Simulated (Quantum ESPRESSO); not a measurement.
Computed results, one entry a study.

```
Effective band structure of Si3Ge (Ge on 25 % of the Si sites, one arrangement)
1.0
     0.00000    5.48775    5.48775
     5.48775    0.00000    5.48775
     5.48775    5.48775    0.00000
Si Ge
12 4
Direct
  0.99874 0.00378 0.99874
  0.00373 0.99884 0.49872
  0.00258 0.49743 0.99754
  0.99880 0.49866 0.50373
  0.49870 0.99884 0.49872
  0.50245 0.49743 0.99754
  0.49750 0.50244 0.50256
  0.12109 0.12637 0.12625
  0.12497 0.12510 0.62497
  0.12504 0.62490 0.62503
  0.62628 0.12637 0.12625
  0.62503 0.62490 0.62503
  0.49722 0.00282 0.00274
  0.12504 0.62492 0.12500
  0.62638 0.12648 0.62077
  0.62643 0.62072 0.12641
# method: DFT, LDA, plane waves, ultrasoft GBRV pseudopotentials, scalar-relativistic
# program: Quantum ESPRESSO 7.5
# settings of one run: cutoff 544.2 eV, 4×4×4 k-mesh, fd occupations, smearing width 0.02 eV, gbrv-lda-1.5, 70 bands, photon energies (21.2, 100, 1486.7, 8047.8) eV, gaussian fwhm 0.35 eV, lorentzian fwhm at zero 0.2 eV, sample temperature 300 K, light linear, analyser angle 30 deg from the beam (unpolarised) or the polarisation (linear), emission gaussian fwhm 0.3 eV, DOS method Gaussian
# cost: 4 runs, 6.7 min in all on 8 MPI ranks of Arm Neoverse V1, shared host (the runs of this entry)
# notes: The structure was built from a prototype and need not be the compound’s stable phase. At 1486.7 eV the valence spectrum has its highest listed peaks within 13 eV at 2.7 eV (mixed, Ge 4p leading), 3.5 eV (mixed, Ge 4p leading), 7.0 eV (Si 3s), 9.4 eV (Si 3s) and 9.9 eV (Si 3s), and the deeper Ge 3d line at 24.3 eV is higher still (without the spin–orbit splitting that a measurement shows). Semilocal Kohn–Sham gaps are too small.
# least gap of the main run, on its meshes and path: 0.30 eV
# valence top among the solved points: 0.00 eV, weight 0.94 at (0.00, 0.00, 0.00) of the small cell's zone
# conduction bottom among the solved points: 0.30 eV, weight 0.41 at (0.50, 0.00, 0.50) of the small cell's zone
# weight of the stored levels near the edges (6 eV each way at most) held by levels of under half a state: 20 %, in 5.9 levels a point
```

[Logs are printed without paths, hosts, clocks, repeated set-up lines and the standing remarks that a program may print on its own settings, such as how far it seeks lower states.]

[Hosts, paths, dates, database ids (printed as entryN), source tags and the programs' standing remarks are cut or masked in the printed files.]

[Maps of the electrostatic potential energy from the unnamed code leave out the sawtooth potential of an applied field or a dipole correction, so their vacuum need not be flat; work functions include it.]
